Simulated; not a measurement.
# Electron–phonon scattering in LaSi3Ir (I4mm), part 2 of 3

Aim: how strongly do electrons couple to phonons in LaSi3Ir (I4mm), and what resistivity does that give?

DFT PBEsol, scalar-relativistic, plane waves, PAW.

So far. Step 2 (Relaxing cell and atoms): The largest force is now 0.0046 eV/Å and the largest stress component 1.8e-4 GPa. Step 3 (Relaxing tightly for phonons): The largest force is now 7.8e-4 eV/Å and the largest stress component 0.0056 GPa, small enough for phonons. The relaxed cell has a = 4.255, c = 9.812 Å (conventional setting).

### Step 4. Resistivity: q 3×3×3, k 9×9×9, scattering 16×16×16

Phonons, couplings and the Boltzmann equation in one run.

File input.yaml:

```yaml
crystal:
  lattice:
    - [-2.127360116, 2.127360116, 4.9059356418]
    - [2.127360116, -2.127360116, 4.9059356418]
    - [2.127360116, 2.127360116, -4.9059356418]
  atoms:
    - { symbol: La, position: [-0.0012451282, -0.0012451282, 0.0] }
    - { symbol: Si, position: [0.7623766536, 0.2623766536, 0.5] }
    - { symbol: Si, position: [0.2623766536, 0.7623766536, 0.5] }
    - { symbol: Si, position: [0.4123350357, 0.4123350357, 0.0] }
    - { symbol: Ir, position: [0.6536567854, 0.6536567854, 0.0] }
kpoints:
  mp_grid: { grid: [9, 9, 9] }
hamiltonian:
  xc: pbesol
scf:
  occupations: { method: methfessel_paxton, width: 0.2 }
output:
  eigenvalues: true
phonons:
  method: dfpt
  qmesh: [3, 3, 3]
  temperatures: { t_max: 1000, t_step: 50 }
  qpath:
    path:
      - [0.0, 0.0, 0.0]
      - [0.0, 0.0, 0.5]
      - [0.25, 0.25, 0.25]
      - [0.0, 0.5, 0.0]
      - [0.0, 0.0, 0.0]
      - [0.5, 0.5, -0.5]
    npoints: 6
  electrical_resistivity:
    mesh: [16, 16, 16]
    temperatures: [20.0, 50.0, 80.0, 100.0, 150.0, 200.0, 273.0, 300.0, 400.0, 500.0, 600.0, 800.0]
  superconductivity: { mesh: [16, 16, 16] }
```

Command:

```bash
dft run input.yaml --threads 16 --pin off --max-ram 61440MiB --backend cuda --events-out ev --progress --plain --runs-dir out
```

Numbers of over 12 decimals in the logs are rounded to 6 here.

The program printed:

```text
Warning: phonons: the dynamical matrix that this run interpolates holds no multipole term above the dipole-dipole one, and a site of this crystal is no centre of inversion, so its interpolated transverse optical and acoustic branches and sound speeds can stay off near Gamma, and the density of states and the thermodynamics with them. What a run solves at a wave vector of phonons.qpoints, Gamma apart, where the deck admits one, is free of this, and under fd what a larger phonons.supercell samples
[...]
Crystal: 5 atoms, lattice volume = 88.810 Å³
Basis set: ecut = 420 eV, 1713 PW (Γ), exchange–correlation on 80×80×80 points (8 copies of the dense FFT grid, shifted against one another)
Bands: 25, of which v1, the nominal top of the filled ones, is band 20 counted from 1 (19 counted from 0)
Symmetry: 8 space group operations
k-points: 75 of 729 (time reversal used)
[...]
SCF iter   1: F=—  HF=-19829.366910 eV  |F-HF|=—  |Δ(HF+E_count)|=         —  Δρ=4.17e-3  dr2=2.03e-2  ethr=1.77e-3  ⟨swp⟩=5.0  Hψ=8175  notcnv=0
[...]
SCF iter   2: F=—  HF=-19829.365030 eV  |F-HF|=—  |Δ(HF+E_count)|=   1.88e-3  S|Δr|=    0.00e0  Δρ=2.37e-3  dr2=6.18e-3  ethr=5.08e-5  ⟨swp⟩=2.4  Hψ=3576  notcnv=0
[...]
SCF iter   9: F=-19829.363912 eV  HF=-19829.363912 eV  |F-HF|=0.00e0  |Δ(HF+E_count)|=  2.18e-11  S|Δr|=    0.00e0  Δρ=8.49e-8  dr2=6.53e-12  ethr=1.00e-12  ⟨swp⟩=7.2  Hψ=15588  notcnv=0
SCF 1 converged in 9 iterations: F = -19829.363912 eV  dr2 = 6.53e-12
[...]
SCF iter   1: F=—  HF=-19829.363989 eV  |F-HF|=—  |Δ(HF+E_count)|=         —  Δρ=3.80e-7  dr2=1.63e-10  ethr=2.52e-7  ⟨swp⟩=4.3  Hψ=14272  notcnv=0
[...]
SCF 2 converged in 4 iterations: F = -19829.363912 eV  dr2 = 5.04e-12
[...]
SCF 3 converged in 9 iterations: F = -19829.363912 eV  dr2 = 6.55e-12
[...]
SCF converged after 9 iterations
[...]
mean free path at 20 K (of a tensor a third of its trace): 11355 nm by what each carries, 8532 by the Fermi surface alone
[...]
Hall coefficient in a weak field at 50 K (a third of the trace): 1.371e-10 m³/C (as a tensor it moves by 25.0 % between the two finest meshes); by each state's relaxation time: 1.000e-10 m³/C; by a constant relaxation time: 1.264e-10 m³/C
[...]
the resistivity times a path that all electrons share, by the Fermi surface of the deck's mesh alone (a third of the trace): 1.925e-15 Ω·m²
  not converged in the mesh (λ; λ_tr; the resistivity at 50 K by 4.11 %; the resistivity at 80 K by 6.23 %; the resistivity at 100 K by 6.26 %; the resistivity at 150 K by 5.25 %; the resistivity at 200 K by 4.08 %; the resistivity at 273 K by 2.88 %; the resistivity at 300 K by 2.62 %; the resistivity at 400 K by 2.36 %; the resistivity at 500 K by 2.40 %; the resistivity at 600 K by 2.47 %; the resistivity at 800 K [...]
  vibrations of 27 cells: unjudged by the run; compare a larger repeat
  the changes of the potential over all sites missed a rigid shift's by 0.00 % (the site terms' by 0.03 %)
--- Superconductivity: potentials and phonons of a 3×3×3 supercell ---
           mesh         λ    ħω_log (meV)  μ* declared at (meV)
       16×16×16    0.3627          22.080               28.155
          8×8×8    0.3440          22.141               28.072
          4×4×4    5.8599          23.482               27.945
  λ by the species' shares of the modes' patterns: La 0.0698, Si 0.2216, Ir 0.0713
  with the Fermi level up to 53.7 meV (the hardest mode) off, states and modes as they are: density of states 0.7654 to 0.9910 /eV of one spin and cell, λ 0.3535 to 0.4451
  transition temperature on the deck's mesh (K), isotropic and anisotropic, restricted to the Fermi surface (FSR) and over the full bandwidth (FBW), and the last with the density of states resolved in a narrower window:
        μ*   McMillan   Allen–Dynes      iso. FSR      iso. FBW    aniso. FSR    aniso. FBW  narrow window
      0.08      1.011         1.026         0.895         0.986         0.954         1.044          1.043
      0.10      0.586         0.594         0.501         0.551         0.546         0.596          0.595
      0.12      0.300         0.304         0.250         0.274         0.282         0.306          0.306
      0.13      0.202         0.204         0.168         0.183         0.193         0.209          0.209
      0.14      0.129         0.131         0.107         0.117         0.127         0.138          0.138
      0.16      0.044         0.044    none_found    none_found    none_found    none_found     none_found
      0.20      0.001         0.001    none_found    none_found    none_found    none_found     none_found
  none_found: no transition down to 0.1 K
  isotope coefficients −∂ln Tc/∂ln M under μ* = 0.13, the force constants as they are, of the isotropic transitions restricted to the Fermi surface and over the full bandwidth: La 0.080 and 0.083, Si -0.065 and -0.057, Ir 0.129 and 0.134
  gaps at the Fermi level over the full bandwidth under μ* = 0.1, 0.149 K: 0.065 to 0.134 meV
[...]
not converged in the mesh (λ, the transition temperature): between neighbouring meshes, the two finest first, λ moves by 5.16 % and 1603.30 % and the anisotropic transition temperature over the full bandwidth at μ* = 0.13 by 10.95 % and 6188.88 %; converged means that the two finest part by at most 2.00 % and 5.00 %
  vibrations of 27 cells: unjudged by the run; compare a larger repeat
[...]
```

It took 91 s on 1 × NVIDIA GB200 with 16 threads of Arm Neoverse V2, shared host; peak memory 8 GiB.

Numbers from this step:

- zero-point energy: 0.2046 eV/cell
- share of imaginary modes in the plain interpolation between solved wavevectors: 0
- highest frequency, solved or plainly interpolated: 433.4 cm⁻¹
- mean sound speed: 3.333 km/s
- Debye temperature elastic: 380 K
- Debye temperature (second moment): 456 K
- resistivity at 300 K: 24.85 μΩ cm, mean of the axes
- coupling constant λ: 0.3627
- density of states at the Fermi level: 0.7994 states/eV a spin and cell
- log mean phonon energy ħω_log: 22.08 meV
- transport coupling constant λ_tr: 0.3605, 0.3605, 0.3345 (xx, yy, zz)
- Drude plasma energy: 3.94, 3.94, 3.916 eV (xx, yy, zz)
- resistivity times mean free path: 19.64, 19.64, 18.46 × 10⁻¹⁶ Ω m² (xx, yy, zz)
- second-moment phonon energy ħω₂: 28.16 meV

Phonon-limited, linearised Boltzmann equation on a 16x16x16 mesh. Table of resistivity by temperature; values in μΩ cm:

```csv
temperature (K),along x,along z
20,0.0219,0.0241
50,0.856,0.863
80,2.88,2.80
100,4.63,4.45
150,9.71,9.21
200,15.0,14.2
273,22.6,21.4
300,25.3,24.0
400,35.1,33.3
500,44.6,42.4
600,54.0,51.3
800,72.4,68.8
```

The self-energy step met imaginary modes, so this run fell back to plain Fourier phonons and is not comparable with runs that kept it. By its own test the run is not converged in the mesh. λ = 0.363 and 24.9 μΩ cm at 300 K.

(Continued in part 3 of 3.)

[Logs are printed without paths, hosts, clocks, repeated set-up lines and the standing remarks that a program may print on its own settings, such as how far it seeks lower states.]

[Hosts, paths, dates, database ids (printed as entryN), source tags and the programs' standing remarks are cut or masked in the printed files.]
